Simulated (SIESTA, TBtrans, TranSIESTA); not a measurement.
# Green-function transport: two Fe(110) faces with their outer planes 5.0 Å apart, part 4 of 5

Aim: the magnetoresistance of two Fe(110) faces with their outer planes 5.0 Å apart. The current runs along the third cell vector; the first and last atoms are layers of the leads.

SIESTA 5.4.2, TranSIESTA 5.4.2 and TBtrans 5.4.2; LDA, numerical atomic orbitals (SZP), PseudoDojo norm-conserving files converted to PSML; Green functions with half-infinite leads (the session's first sound run).

So far, conductance (G₀): step 4 (transmission at zero bias, case parallel) 0.0657.

## (7) Self-consistent junction under bias, bias 0.6 V

This step: LDA, numerical atomic orbitals (SZP), PseudoDojo norm-conserving files converted to PSML; open system by non-equilibrium Green functions (TranSIESTA 5.4.2).

Moments parallel. The bias moves on to 0.6 V from the last converged density.

Input file DEV.fdf:

```
SystemLabel DEV
NumberOfAtoms 12
NumberOfSpecies 1
%block ChemicalSpeciesLabel
  1 26 Fe
%endblock ChemicalSpeciesLabel
LatticeConstant 1.0 Ang
%block LatticeVectors
  2.830000 0.000000 0.000000
  1.415000 2.001112 0.000000
  0.000000 0.000000 27.012234
%endblock LatticeVectors
AtomicCoordinatesFormat Ang
%block AtomicCoordinatesAndAtomicSpecies
  0.000000 0.000000 1.000556 1
  1.415000 0.000000 3.001668 1
  0.000000 0.000000 5.002780 1
  1.415000 0.000000 7.003893 1
  0.000000 0.000000 9.005005 1
  1.415000 0.000000 11.006117 1
  0.000000 0.000000 16.006117 1
  1.415000 0.000000 18.007229 1
  0.000000 0.000000 20.008341 1
  1.415000 0.000000 22.009454 1
  0.000000 0.000000 24.010566 1
  1.415000 0.000000 26.011678 1
%endblock AtomicCoordinatesAndAtomicSpecies
%block DM.InitSpin
  1 2.50
  2 2.50
  3 2.50
  4 2.50
  5 2.50
  6 2.50
  7 2.50
  8 2.50
  9 2.50
  10 2.50
  11 2.50
  12 2.50
%endblock DM.InitSpin
XC.Functional LDA
XC.Authors PW92
PAO.BasisSize SZP
PAO.EnergyShift 0.01 Ry
PAO.SplitNorm 0.15
Mesh.Cutoff 300 Ry
ElectronicTemperature 300 K
Spin polarized
MaxSCFIterations 120
SCF.MustConverge true
SCF.DM.Tolerance 0.002
SCF.H.Tolerance 0.03 eV
TS.SCF.DM.Tolerance 0.0001
TS.SCF.H.Tolerance 3.675e-04 Ry
SCF.Mixer.Method Pulay
SCF.Mixer.Weight 0.05
SCF.Mixer.History 4
WriteMullikenPop 1
%block kgrid.MonkhorstPack
  10 0 0 0.0
  0 10 0 0.0
  0 0 2 0.0
%endblock kgrid.MonkhorstPack
%block TS.Elecs
  Left
  Right
%endblock TS.Elecs
%block TS.Elec.Left
  HS ELEC.TSHS
  DM-init bulk
  chemical-potential Left
  semi-inf-direction -A3
  electrode-position 1
  bulk true
  Eta 0.0001 eV
  Out-of-core true
  tbt.Out-of-core false
%endblock TS.Elec.Left
%block TS.Elec.Right
  HS ELEC.TSHS
  DM-init bulk
  chemical-potential Right
  semi-inf-direction +A3
  electrode-position end -1
  bulk true
  Eta 0.0001 eV
  Out-of-core true
  tbt.Out-of-core false
%endblock TS.Elec.Right
%block TS.ChemPots
  Left
  Right
%endblock TS.ChemPots
%block TS.ChemPot.Left
  mu V/2
  contour.eq
    begin
      C-Left
      T-Left
    end
%endblock TS.ChemPot.Left
%block TS.Contour.C-Left
  part circle
  from -110.0 eV + V/2 to -10 kT + V/2
  points 40
  method g-legendre
%endblock TS.Contour.C-Left
%block TS.Contour.T-Left
  part tail
  from prev to inf
  points 10
  method g-fermi
%endblock TS.Contour.T-Left
%block TS.ChemPot.Right
  mu -V/2
  contour.eq
    begin
      C-Right
      T-Right
    end
%endblock TS.ChemPot.Right
%block TS.Contour.C-Right
  part circle
  from -110.0 eV - V/2 to -10 kT - V/2
  points 40
  method g-legendre
%endblock TS.Contour.C-Right
%block TS.Contour.T-Right
  part tail
  from prev to inf
  points 10
  method g-fermi
%endblock TS.Contour.T-Right
TS.Elecs.Neglect.Principal true
TS.Contours.Eq.Pole 2.5 eV
%block TS.Contours.nEq
  neq
%endblock TS.Contours.nEq
%block TS.Contour.nEq.neq
  part line
  from -|V|/2 - 5 kT to |V|/2 + 5 kT
  delta 0.02 eV
  method mid-rule
%endblock TS.Contour.nEq.neq
Diag.ParallelOverK true
SaveElectrostaticPotential true
DM.UseSaveDM true
SolutionMethod transiesta
TS.Voltage 0.6 eV
TS.SCF.dQ.Converge false
TS.Contours.nEq.Eta 0.005 eV
```

Command:

```sh
OMP_NUM_THREADS=1 mpirun -n 4 siesta DEV.fdf > parallel.scf0.6.out
```

Log:

```text
[...]
initatomlists: Number of atoms, orbitals, and projectors:     12   156   216
siesta: k-grid: Number of k-points = 116
ts: Voltage                                         =    0.6000 Volts
Attempting to read DM, EDM from TSDE file... Succeeded...
InitMesh: MESH = 30 x 24 x 288 = 207360
[...]
iscf     Eharris(eV)        E_KS(eV)     FreeEng(eV)     dDmax    Ef(eV) dHmax(eV)
[...]
ts-scf:   47   -51848.586260   -51848.586722   -51848.586722  0.000186 -4.975153  0.012627
ts-q:    63.795    63.759     0.223    63.759     0.222 -0.119E-02  0.266E+02
[...]
ts-scf:   49   -51848.594189   -51848.586590   -51848.586590  0.000544 -4.975153  0.007335
ts-q:    63.796    63.759     0.223    63.759     0.222 -0.164E-03  0.266E+02
ts-scf:   50   -51848.586558   -51848.586567   -51848.586567  0.000047 -4.975153  0.004443
[...]
SCF Convergence by DM+H criterion
max |DM_out - DM_in|         :     0.0000474851
max |H_out - H_in|      (eV) :     0.0044427030
     Q(TS) - Q(dev)          :    -0.0001644925
SCF cycle converged after 50 iterations
Total charge                  [Q]  :    109.29830     82.70154    191.99984
Excess charge                [dQ]  : -1.64492E-04
siesta:         Total =  -40875.296019
siesta:         Fermi =      -4.975153
Job completed
```

Elapsed: 19 min, on 4 MPI ranks of Intel Xeon Platinum 8259CL at 2.50GHz (Skylake/Cascade Lake), shared host; peak memory 0.8 GiB.

Electrostatic, planar mean. The potential energy less that at 0 V, bias 0.6 V by z:

z (Å), potential energy less that at 0 V, bias 0.6 V (eV) and a bar from the least value:
```
        0      0.300 ##############################
        1      0.300 ##############################
        2      0.300 ##############################
        3      0.300 ##############################
        4      0.300 ##############################
        5      0.300 ##############################
        6      0.300 ##############################
        7      0.301 ##############################
        8      0.303 ##############################
        9      0.267 ############################
       10      0.192 #########################
       11      0.218 ##########################
       12      0.136 ######################
       13     -0.012 ###############
       14     -0.126 #########
       15     -0.245 ###
       16     -0.313 
       17     -0.289 #
       18     -0.298 #
       19     -0.300 #
       20     -0.302 #
       21     -0.303 #
       22     -0.303 #
       23     -0.302 #
       24     -0.302 #
       25     -0.302 #
       26     -0.302 #
```

The open region is not held to a fixed charge; it ends 1.6e-4 electron under neutrality, which is small. Between means over 1.5 Å inside either lead (below z = 11.0 and above 16.0 Å) the potential energy changes by 82.6 % of the bias.

## (8) Transmission and current under bias, bias 0.6 V

This step: LDA, numerical atomic orbitals (SZP), PseudoDojo norm-conserving files converted to PSML; open system by non-equilibrium Green functions (TBtrans 5.4.2).

Input file TBT.fdf:

```
TS.Voltage 0.6 eV
%block TBT.k
  18 0 0 0.0
  0 20 0 0.0
  0 0 1 0.0
%endblock TBT.k
%block TBT.Contour.line
  from -1.02 eV to 1.02 eV
  delta 0.04 eV
  method mid-rule
%endblock TBT.Contour.line
TBT.T.Bulk true
TBT.DOS.Gf true
TBT.T.Eig 0
TBT.Elecs.Eta 0.0001 eV
%include DEV.fdf
```

Command:

```sh
OMP_NUM_THREADS=1 mpirun -n 4 tbtrans TBT.fdf > parallel.tbt0.6.out
```

Log:

```text
[set-up: chosen lines alone; mixer, timer, moment and ruler lines and repeats of a warning are left out throughout]
                           *  WELCOME TO TBtrans  *
reinit: Reading from file TBT.fdf
reinit: System Label: DEV
tbt: Number of transport k-points = 182
tbt: Electronic temperature (reference)             =  300.0000 K
tbt: Voltage                                        =    0.6000 Volts
tbt:           >> Electrodes <<
tbt: >> Left
tbt:   Chemical shift                               =    0.300000 eV
[...]
Left principal cell is perfect!
 Right principal cell is perfect!
Region (4): [A]-device
  [ 5 -- 8 ]
  [ 1 -- 4 ]
  [ 5 -- 6 ]
  [ 9 -- 12 ]
  [ 7 -- 8 ]
Region (4): [TRI] device region
tbt: [memory] sum of electrode and sparse: 3.618 MB
tbt: Estimated file size of DEV.TBT_UP.nc: 5.640 MB
[...]
Currents (ensure entire Fermi function window):
Left -> Right, V [V] / I [A]: 0.600000     V / 0.139453E-05 A
Left -> Right, V [V] / P [W]: 0.600000     V / -.405592E-06 W
[...]
tbt: Estimated file size of DEV.TBT_DN.nc: 5.640 MB
[...]
Currents (ensure entire Fermi function window):
Left -> Right, V [V] / I [A]: 0.600000     V / 0.526657E-06 A
Left -> Right, V [V] / P [W]: 0.600000     V / -.144740E-06 W
```

The job ended after 2.5 min (4 MPI ranks; peak memory 0.27 GiB).

This step gave:

```yaml
transmission_of_spin_up: 0.06443
transmission_of_spin_down: 0.02339
current: 1.92e-6 A, both spins
```

Each spin; bias 0.6 V. Transmission against energy, zero at the mean Fermi level:

| energy (eV) | up | down |
| --- | --- | --- |
| -1.000 | 0.0342 | 0.0372 |
| -0.920 | 0.0363 | 0.0373 |
| -0.800 | 0.0496 | 0.0273 |
| -0.720 | 0.0345 | 0.0229 |
| -0.600 | 0.0408 | 0.0233 |
| -0.520 | 0.0392 | 0.0386 |
| -0.440 | 0.0417 | 0.0499 |
| -0.320 | 0.0471 | 0.0513 |
| -0.240 | 0.0519 | 0.0182 |
| -0.160 | 0.0583 | 0.0112 |
| -0.040 | 0.0636 | 0.0219 |
| 0.000 | 0.0644 | 0.0234 |
| 0.040 | 0.0652 | 0.0197 |
| 0.160 | 0.0600 | 0.0208 |
| 0.240 | 0.0617 | 0.0307 |
| 0.320 | 0.0638 | 0.0480 |
| 0.440 | 0.0682 | 0.0481 |
| 0.520 | 0.0705 | 0.0475 |
| 0.600 | 0.0736 | 0.0512 |
| 0.720 | 0.0715 | 0.0446 |
| 0.800 | 0.0751 | 0.0423 |
| 0.920 | 0.0808 | 0.0302 |
| 0.960 | 0.0824 | 0.0307 |
| 1.000 | 0.0797 | 0.0324 |

The current is 1.92 μA for both spins, so I/V is 0.0413 G0. TBtrans prints each spin apart. By hand: Landauer's sum over the window from -0.3 to 0.3 eV: T (mean of the spins) at five even points is 0.0460, 0.0351, 0.0439, 0.0401, 0.0543, Simpson's rule gives a mean of 0.0407, and I ≈ 77.48 µS × 0.0407 × 0.6 V = 1.89 μA, with sharp Fermi edges.

## (9) Current against voltage

This step: LDA, numerical atomic orbitals (SZP), PseudoDojo norm-conserving files converted to PSML; open system by non-equilibrium Green functions (SIESTA post-processed).

The currents of all voltages are gathered, beside the estimate that a fixed zero-bias T(E) would give.

Current through one cell, both spins against bias:

| bias (V) | self-consistent (μA) | from the zero-bias transmission (μA) |
| --- | --- | --- |
| 0.000 | 0 | 0 |
| 0.300 | 1.11 | 1.55 |
| 0.600 | 1.92 | 3.11 |

## (10) The second electrode, moments turned, case antiparallel

This step: LDA, numerical atomic orbitals (SZP), PseudoDojo norm-conserving files converted to PSML; periodic bulk run (SIESTA 5.4.2).

System of this step: principal layer of the right lead, moments turned. The cell holds 4 atoms: 4 Fe. Its edges and angles: a = 2.830 Å, b = 2.451 Å, c = 8.004 Å, α = 90.0°, β = 90.0°, γ = 54.7°. The structure's axis is c.

With opposed moments the two leads differ, so the upper one needs an electrode run of its own, started with the moments turned.

Input file ELECR.fdf:

```
SystemLabel ELECR
NumberOfAtoms 4
NumberOfSpecies 1
%block ChemicalSpeciesLabel
  1 26 Fe
%endblock ChemicalSpeciesLabel
LatticeConstant 1.0 Ang
%block LatticeVectors
  2.830000 0.000000 0.000000
  1.415000 2.001112 0.000000
  0.000000 0.000000 8.004449
%endblock LatticeVectors
AtomicCoordinatesFormat Ang
%block AtomicCoordinatesAndAtomicSpecies
  0.000000 0.000000 1.000556 1
  1.415000 0.000000 3.001668 1
  0.000000 0.000000 5.002780 1
  1.415000 0.000000 7.003893 1
%endblock AtomicCoordinatesAndAtomicSpecies
%block DM.InitSpin
  1 -2.50
  2 -2.50
  3 -2.50
  4 -2.50
%endblock DM.InitSpin
XC.Functional LDA
XC.Authors PW92
PAO.BasisSize SZP
PAO.EnergyShift 0.01 Ry
PAO.SplitNorm 0.15
Mesh.Cutoff 300 Ry
ElectronicTemperature 300 K
Spin polarized
MaxSCFIterations 200
SCF.MustConverge true
SCF.DM.Tolerance 0.0001
SCF.H.Tolerance 0.001 eV
SCF.Mixer.Method Pulay
SCF.Mixer.Weight 0.05
SCF.Mixer.History 10
WriteMullikenPop 1
%block kgrid.MonkhorstPack
  10 0 0 0.0
  0 10 0 0.0
  0 0 12 0.0
%endblock kgrid.MonkhorstPack
Diag.ParallelOverK true
TS.HS.Save true
TS.DE.Save true
```

Command:

```sh
OMP_NUM_THREADS=1 mpirun -n 4 siesta ELECR.fdf > antiparallel.lead2.out
```

Log:

```text
[set-up: chosen lines alone; mixer, timer, moment and ruler lines and repeats of a warning are left out throughout]
                           *  WELCOME TO SIESTA  *
reinit: Reading from file ELECR.fdf
reinit: System Label: ELECR
Semicore shell(s) with  8 electrons included in the valence for Fe
# WARNING: This information might be incomplete!
siesta: System type = bulk
initatomlists: Number of atoms, orbitals, and projectors:      4    52    72
redata: Spin configuration                          = collinear
redata: Mesh Cutoff                                 =   300.0000 Ry
redata: Max. number of SCF Iter                     =      200
Total number of electrons:    64.000000
siesta: k-grid: Number of k-points = 660
Attempting to read DM from file... Failed...
InitMesh: MESH = 30 x 24 x 90 = 64800
InitMesh: Mesh cutoff (required, used) =   300.000   349.401 Ry
[...]
iscf     Eharris(eV)        E_KS(eV)     FreeEng(eV)     dDmax    Ef(eV) dHmax(eV)
   scf:    1   -13602.370819   -13622.432153   -13622.439066  0.892433 -2.383685  6.958051
   scf:    2   -13623.782943   -13623.117480   -13623.124574  0.015269 -2.608091  6.246500
   scf:    3   -13626.950431   -13625.942085   -13625.950832  0.115245 -4.561174  0.359065
   scf:    4   -13625.918030   -13625.946538   -13625.954874  0.012889 -4.316531  0.568078
   scf:    5   -13625.987319   -13625.966958   -13625.974549  0.009209 -4.335573  0.207628
   scf:    6   -13625.971439   -13625.969354   -13625.976985  0.001305 -4.358724  0.138845
   scf:    7   -13625.971823   -13625.970895   -13625.978615  0.001887 -4.391808  0.036403
   scf:    8   -13625.971428   -13625.971169   -13625.978819  0.001206 -4.395410  0.009572
   scf:    9   -13625.971197   -13625.971183   -13625.978824  0.000107 -4.395407  0.007837
   scf:   10   -13625.971241   -13625.971214   -13625.978835  0.000606 -4.397383  0.007258
mix: Pulay -- inversion failed, > SVD [rank/size] 6 / 9
   scf:   11   -13625.971203   -13625.971209   -13625.978835  0.000088 -4.397518  0.006230
   scf:   12   -13625.971232   -13625.971222   -13625.978839  0.000215 -4.394698  0.001313
   scf:   13   -13625.971220   -13625.971221   -13625.978839  0.000025 -4.395074  0.000267
SCF Convergence by DM+H criterion
max |DM_out - DM_in|         :     0.0000249667
max |H_out - H_in|      (eV) :     0.0002669908
SCF cycle converged after 13 iterations
[...]
siesta: E_KS(eV) =           -13625.9712
[...]
Max    0.009945    constrained
[...]
siesta: Final energy (eV):
siesta:  Band Struct. =   -2301.355083
siesta:       Kinetic =    6301.838191
siesta:       Hartree =    3356.983377
siesta:         Edftu =       0.000000
siesta:       Eso     =       0.000000
siesta:    Ext. field =       0.000000
siesta:         Exch. =   -1769.627066
siesta:         Corr. =    -147.821481
siesta:     Bulk bias =       0.000000
siesta:   Exch.-corr. =   -1917.448547
siesta:  Ion-electron =  -13380.255540
siesta:       Ion-ion =   -7987.088703
siesta:       Ekinion =       0.000000
siesta: D3 dispersion =       0.000000
siesta:         Total =  -13625.971221
siesta:         Fermi =      -4.395074
[...]
WARNING: BASIS_ENTHALPY and BASIS_HARRIS_ENTHALPY files are deprecated. They will be removed in future releases.
[...]
Mulliken Atomic Populations:
Atom #   charge [q] valence [e]      Sz [e]  Species
     1    -0.000000   16.000000   -2.122072  Fe
     2    -0.000000   16.000000   -2.122072  Fe
     3     0.000000   16.000000   -2.122073  Fe
     4     0.000000   16.000000   -2.122073  Fe
-------------------------------------------
 Total     0.000000               -8.488290
[...]
Job completed
Job completed
```

It took 51 s on 4 MPI ranks; peak memory 0.72 GiB.

Numbers from this step:

| Quantity | Value |
| --- | --- |
| orbitals | 52 |

Mulliken moment by atom:

| atom | Mulliken moment (μB) |
| --- | --- |
| Fe1 | -2.12 |
| Fe2 | -2.12 |
| Fe3 | -2.12 |
| Fe4 | -2.12 |

## (11) Self-consistent junction, 0 V, case antiparallel

This step: LDA, numerical atomic orbitals (SZP), PseudoDojo norm-conserving files converted to PSML; open system by non-equilibrium Green functions (TranSIESTA 5.4.2).

System of this step: two Fe(110) faces with their outer planes 5.0 Å apart, antiparallel. The cell holds 12 atoms: 12 Fe. Cell: a = 2.830 Å, b = 2.451 Å, c = 27.012 Å, α = 90.0°, β = 90.0°, γ = 54.7°. Regions: left electrode layer, 4 atoms (4 Fe); scattering region, 4 atoms (4 Fe); right electrode layer, 4 atoms (4 Fe). The structure's axis is c.

Changed here: antiparallel.

DEV.fdf, as its differences from that of step 7:

```diff
@@ -34,8 +34,8 @@
   6 2.50
-  7 2.50
-  8 2.50
-  9 2.50
-  10 2.50
-  11 2.50
-  12 2.50
+  7 -2.50
+  8 -2.50
+  9 -2.50
+  10 -2.50
+  11 -2.50
+  12 -2.50
 %endblock DM.InitSpin
@@ -49,3 +49,3 @@
 Spin polarized
-MaxSCFIterations 120
+MaxSCFIterations 200
 SCF.MustConverge true
@@ -54,6 +54,6 @@
 TS.SCF.DM.Tolerance 0.0001
-TS.SCF.H.Tolerance 3.675e-04 Ry
+TS.SCF.H.Tolerance 2.205e-04 Ry
 SCF.Mixer.Method Pulay
 SCF.Mixer.Weight 0.05
-SCF.Mixer.History 4
+SCF.Mixer.History 10
 WriteMullikenPop 1
@@ -80,3 +80,3 @@
 %block TS.Elec.Right
-  HS ELEC.TSHS
+  HS ELECR.TSHS
   DM-init bulk
@@ -149,3 +149,3 @@
 SolutionMethod transiesta
-TS.Voltage 0.6 eV
+TS.Voltage 0 eV
 TS.SCF.dQ.Converge false
```

Command:

```sh
OMP_NUM_THREADS=1 mpirun -n 4 siesta DEV.fdf > antiparallel.scf0.out
```

Log:

```text
[...]
initatomlists: Number of atoms, orbitals, and projectors:     12   156   216
siesta: k-grid: Number of k-points = 116
ts: Voltage                                         =    0.0000 Volts
Attempting to read DM, EDM from TSDE file... Failed...
Attempting to read DM from file... Failed...
InitMesh: MESH = 30 x 24 x 288 = 207360
[...]
iscf     Eharris(eV)        E_KS(eV)     FreeEng(eV)     dDmax    Ef(eV) dHmax(eV)
[...]
ts-scf:   18   -51849.000841   -51848.998768   -51848.998768  0.000949 -4.617503  0.009200
[...]
ts-scf:   20   -51849.002237   -51849.000517   -51849.000517  0.000376 -4.617503  0.002498
ts-q:    63.799    63.759     0.228    63.759     0.228  0.127E-01 -0.101E-05
ts-scf:   21   -51849.001451   -51849.000978   -51849.000978  0.000053 -4.617503  0.001588
[...]
SCF Convergence by DM+H criterion
max |DM_out - DM_in|         :     0.0000528114
max |H_out - H_in|      (eV) :     0.0015880286
     Q(TS) - Q(dev)          :     0.0126754652
SCF cycle converged after 21 iterations
Total charge                  [Q]  :     96.00634     96.00634    192.01268
Excess charge                [dQ]  :  1.26755E-02
siesta:         Total =  -40875.710430
siesta:         Fermi =      -4.617503
Job completed
```

Run time: 5.8 min. Hardware: 4 MPI ranks; peak memory 0.83 GiB.

Numbers from this step:

| Item | Value |
| --- | --- |
| orbitals | 156 |
| excess charge of the open region | 0.0127 e |

Mulliken moment by atom:

| atom | Mulliken moment (μB) |
| --- | --- |
| Fe1 | 2.12 |
| Fe2 | 2.12 |
| Fe3 | 2.12 |
| Fe4 | 2.13 |
| Fe5 | 2.12 |
| Fe6 | 2.63 |
| Fe7 | -2.63 |
| Fe8 | -2.12 |
| Fe9 | -2.13 |
| Fe10 | -2.12 |
| Fe11 | -2.12 |
| Fe12 | -2.12 |

The open region is not held to a fixed charge; it ends 0.013 electron over neutrality, which is small.

(Part 4 of 5 ends here.)

[Logs are printed without paths, hosts, clocks, repeated set-up lines and the standing remarks that a program may print on its own settings, such as how far it seeks lower states.]

[Hosts, paths, dates, database ids (printed as entryN), source tags and the programs' standing remarks are cut or masked in the printed files.]

[The hand estimate by Mott's formula is printed only where it lies within 25 % of the full integral.]
